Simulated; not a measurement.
# How fast states decay through Ag3BrCl2, part 2 of 2

Aim: relax a made-up compound, Ag3BrCl2, and see how good a tunnel barrier it would be. It is built by putting Ag for Na in the Na3BrCl2 structure of space group P-3m1, with the volume rescaled by atomic radii. The parent structure comes from the Materials Project.

LDA DFT, plane waves, PAW files (the session's first sound run).

So far, decay constant at the filling level, zone centre (Å⁻¹): step 4 (complex bands, plane (001), k-mesh 8×8×4) 0.113; step 5 (plane (100), k-mesh 8×4×8) 0.108.

The structure was built from a prototype and need not be the compound's stable phase.

## (7) Complex bands at another level, cutoff 1380 eV

This step: LDA DFT, plane waves, JTH PAW files; complex bands by layer matching along the plane's normal.

The complex bands at that level, over its own gap, at (0, 0) and (0.5, 0).

Contents of input.yaml:

```yaml
crystal:
  lattice:
    - [3.857002483, 0.0, 0.0]
    - [1.928501242, 3.340262133, 0.0]
    - [0.0, 0.0, 9.326976072]
  atoms:
    - { symbol: Ag, position: [0.0, 0.0, 0.5] }
    - { symbol: Ag, position: [0.6666666667, 0.6666666667, 0.1773534083] }
    - { symbol: Ag, position: [0.3333333333, 0.3333333333, 0.8226465917] }
    - { symbol: Br, position: [0.0, 0.0, 0.0] }
    - { symbol: Cl, position: [0.6666666667, 0.6666666667, 0.6601125201] }
    - { symbol: Cl, position: [0.3333333333, 0.3333333333, 0.3398874799] }
kpoints:
  mp_grid: { grid: [8, 8, 4] }
scf:
  occupations: { method: fixed }
hamiltonian:
  xc: lda
  pseudopotentials: { kind: paw, source: jth }
output:
  eigenvalues: true
  transmission:
    leads: [[0, 0]]
    kpoints: [[0.0, 0.0], [0.5, 0.0]]
    e_range: [-1.0, 1.48]
    de: 0.05
```

Launch:

```bash
> dft run input.yaml --threads 2 --pin off --max-ram 4096MiB --backend cpu --events-out ev --progress --plain --runs-dir out
```

Run time: 2.7 min. Hardware: 2 threads of AMD EPYC 7R43, shared host; peak memory 2.3 GiB; 5.4 min of CPU time.

Numbers from this step:

| Property | Result |
| --- | --- |
| level to which the leads are filled | 0.2405 eV from the Fermi level |
| decay constant at the filling level, zone centre | 0.1112 Å⁻¹ |
| decay constant at the filling level, slowest listed point | 0.1112 Å⁻¹ |

K parallel (0, 0); values up to 1.5 1/Å, a degenerate pair printed once or twice; energies at which all values exceed this have no row. The Im kz of the slowest decaying states by energy, zero at the highest filled level on the SCF mesh:

```tsv
energy (eV)	decay 1 (Å⁻¹)	decay 2 (Å⁻¹)	decay 3 (Å⁻¹)	decay 4 (Å⁻¹)
-1.000	0.219	0.549	0.805	1.07
-0.900	0.217	0.555	0.818	1.07
-0.800	0.214	0.561	0.830	1.07
-0.700	0.210	0.565	0.841	1.07
-0.600	0.206	0.569	0.852	1.08
-0.500	0.0456	0.200	0.572	0.862
-0.400	0.0364	0.193	0.574	0.872
-0.300	0.186	0.575	0.882	1.08
-0.200	0.177	0.576	0.891	1.08
-0.100	0.166	0.576	0.900	1.08
0.000	0.00272	0.154	0.576	0.909
0.100	0.139	0.149	0.575	0.917
0.200	0.122	0.208	0.574	0.926
0.250	0.111	0.232	0.573	0.930
0.350	0.0851	0.271	0.571	0.938
0.450	0.042	0.303	0.569	0.946
0.550	0.331	0.566	0.954	1.08
0.650	0.356	0.563	0.962	1.08
0.750	0.377	0.559	0.970	1.08
0.850	0.397	0.555	0.978	1.08
0.950	0.414	0.551	0.986	1.08
1.050	0.430	0.546	0.995	1.08
1.150	0.444	0.541	1.00	1.08
1.250	0.457	0.535	1.01	1.07
1.350	0.469	0.529	1.02	1.07
1.450	0.480	0.523	1.03	1.07
```

K parallel (0, 0). Re kz of states that move upwards against energy, zero at the highest filled level on the SCF mesh:

```tsv
energy (eV)	channel 1 (Å⁻¹)	channel 2 (Å⁻¹)
-1.000	-0.176	-0.176
-0.900	-0.142	-0.142
-0.750	-0.0886	-0.0886
-0.650	-0.0461	-0.0461
-0.550	-	-
-0.400	-	-
-0.300	0.0568	0.0568
-0.200	0.115	0.115
-0.050	0.229	0.229
0.000	-	-
0.050	-	-
0.150	-	-
0.300	-	-
0.400	-	-
0.500	0.0332	-
0.650	0.101	-
0.750	0.130	-
0.850	0.154	-
1.000	0.187	-
1.100	0.207	-
1.200	0.226	-
1.350	0.253	-
1.450	0.271	-
```

K parallel (0.5, 0); values up to 1.5 1/Å, a degenerate pair printed once or twice; energies at which all values exceed this have no row. Table of Im kz of the slowest decaying states by energy, zero at the highest filled level on the SCF mesh:

```tsv
energy (eV)	decay 1 (Å⁻¹)	decay 2 (Å⁻¹)	decay 3 (Å⁻¹)	decay 4 (Å⁻¹)
-1.000	0.414	0.658	1.15	1.27
-0.900	0.0221	0.409	0.673	1.16
-0.800	0.0325	0.404	0.687	1.18
-0.700	0.0298	0.398	0.701	1.19
-0.600	0.0241	0.393	0.714	1.20
-0.500	0.387	0.728	1.21	1.30
-0.400	0.380	0.741	1.22	1.30
-0.300	0.374	0.754	1.23	1.30
-0.200	0.367	0.767	1.23	1.31
-0.100	0.359	0.780	1.24	1.31
0.000	0.0636	0.0798	0.352	0.794
0.100	0.128	0.138	0.343	0.807
0.200	0.159	0.182	0.334	0.821
0.250	0.172	0.200	0.330	0.828
0.350	0.193	0.231	0.320	0.842
0.450	0.210	0.256	0.309	0.857
0.550	0.224	0.278	0.298	0.872
0.650	0.236	0.285	0.298	0.888
0.750	0.245	0.272	0.315	0.905
0.850	0.253	0.258	0.331	0.923
0.950	0.241	0.260	0.345	0.942
1.050	0.224	0.265	0.357	0.963
1.150	0.203	0.269	0.369	0.985
1.250	0.180	0.272	0.380	1.01
1.350	0.152	0.275	0.389	1.04
1.450	0.117	0.276	0.398	1.07
```

At the listed wavevectors the last open channel is at -0.05 eV and the next at +0.50 eV on the grid. At +0.25 eV, the grid energy nearest the filling level (the middle of the gap on the SCF mesh), the slowest state at the listed wavevectors decays with κ = 0.111 Å⁻¹, its amplitude falling by e over 9.0 Å; the first such run, plane (001), gave 0.113 Å⁻¹.

## (8) The same cell, other settings

This step: LDA DFT, plane waves, PAW files; complex bands by layer matching along the plane's normal; changed: scf.mixing.preconditioner = "kerker_dos", kpoints.mp_grid.grid = [4, 4, 2].

This run repeats an earlier one, its twin (the complex run, plane (001)), with two settings changed (kpoints.mp_grid.grid, scf.mixing.preconditioner; files written aside). It is meant to test whether the SCF mesh is converged and whether the numerical route changes the result or only the time. Where the input is shown as a difference, that is against the step before, not the twin.

input.yaml, as its differences from that of step 7:

```diff
@@ -13,8 +13,8 @@
 kpoints:
-  mp_grid: { grid: [8, 8, 4] }
+  mp_grid: { grid: [4, 4, 2] }
 scf:
   occupations: { method: fixed }
+  mixing: { preconditioner: kerker_dos }
 hamiltonian:
   xc: lda
-  pseudopotentials: { kind: paw, source: jth }
 output:
@@ -24,3 +24,3 @@
     kpoints: [[0.0, 0.0], [0.5, 0.0]]
-    e_range: [-1.0, 1.48]
+    e_range: [-1.0, 1.49]
     de: 0.05
```

Run time: 12 s. Hardware: 2 threads; peak memory 0.48 GiB; 16 s of CPU time.

This number moved little. The least decay constant is 0.111 Å⁻¹ against 0.113 Å⁻¹ in the twin: a change of -1 %, at 0.78 times the CPU time.

The two runs compared:

```tsv
quantity	this run	sound run	difference
free energy (eV)	-27158.27	-27158.31	0.0431
Fermi energy (eV)	9.6212	9.6125	0.00864
gap on the k-mesh (eV)	0.48054	0.48695	-0.00641
level to which the leads are filled (eV from the Fermi level)	0.24027	0.24348	-0.00321
decay constant at the filling level, zone centre (Å⁻¹)	0.11114	0.11267	-0.00153
decay constant at the filling level, slowest listed point (Å⁻¹)	0.1111	0.1127	-0.00160
```

## (9) Results

| Quantity | Value |
| --- | --- |
| band gap | 0.487 eV |
| least decay constant at mid-gap, normal to (001) | 0.113 Å⁻¹ |
| least decay constant at mid-gap, normal to (100) | 0.108 Å⁻¹ |
| least decay constant, JTH files | 0.111 Å⁻¹ |

In words: With LDA, the slowest decay at the wavevectors tried is κ = 0.108 Å⁻¹, normal to (100). Through such a film the transmission near mid-gap falls as exp(−2κd), a factor of ten every 11 Å. The directions tried decay at nearly the same rate. A free electron under a barrier of half the gap would need a mass of 0.18 mₑ to decay at this rate. With JTH files the gap goes from 0.487 to 0.481 eV and the decay constant, over the first 2 listed wavevectors, from 0.113 to 0.111 Å⁻¹. The compound is made up by substitution; its stability against other phases and against distortions of the cell's symmetry was not tested. A semilocal functional narrows gaps, so real decay constants are likely larger.

[Logs are printed without paths, hosts, clocks, repeated set-up lines and the standing remarks that a program may print on its own settings, such as how far it seeks lower states.]

[Hosts, paths, dates, database ids (printed as entryN), source tags and the programs' standing remarks are cut or masked in the printed files.]

[New means built here by substitution; the compound itself may be known and measured.]
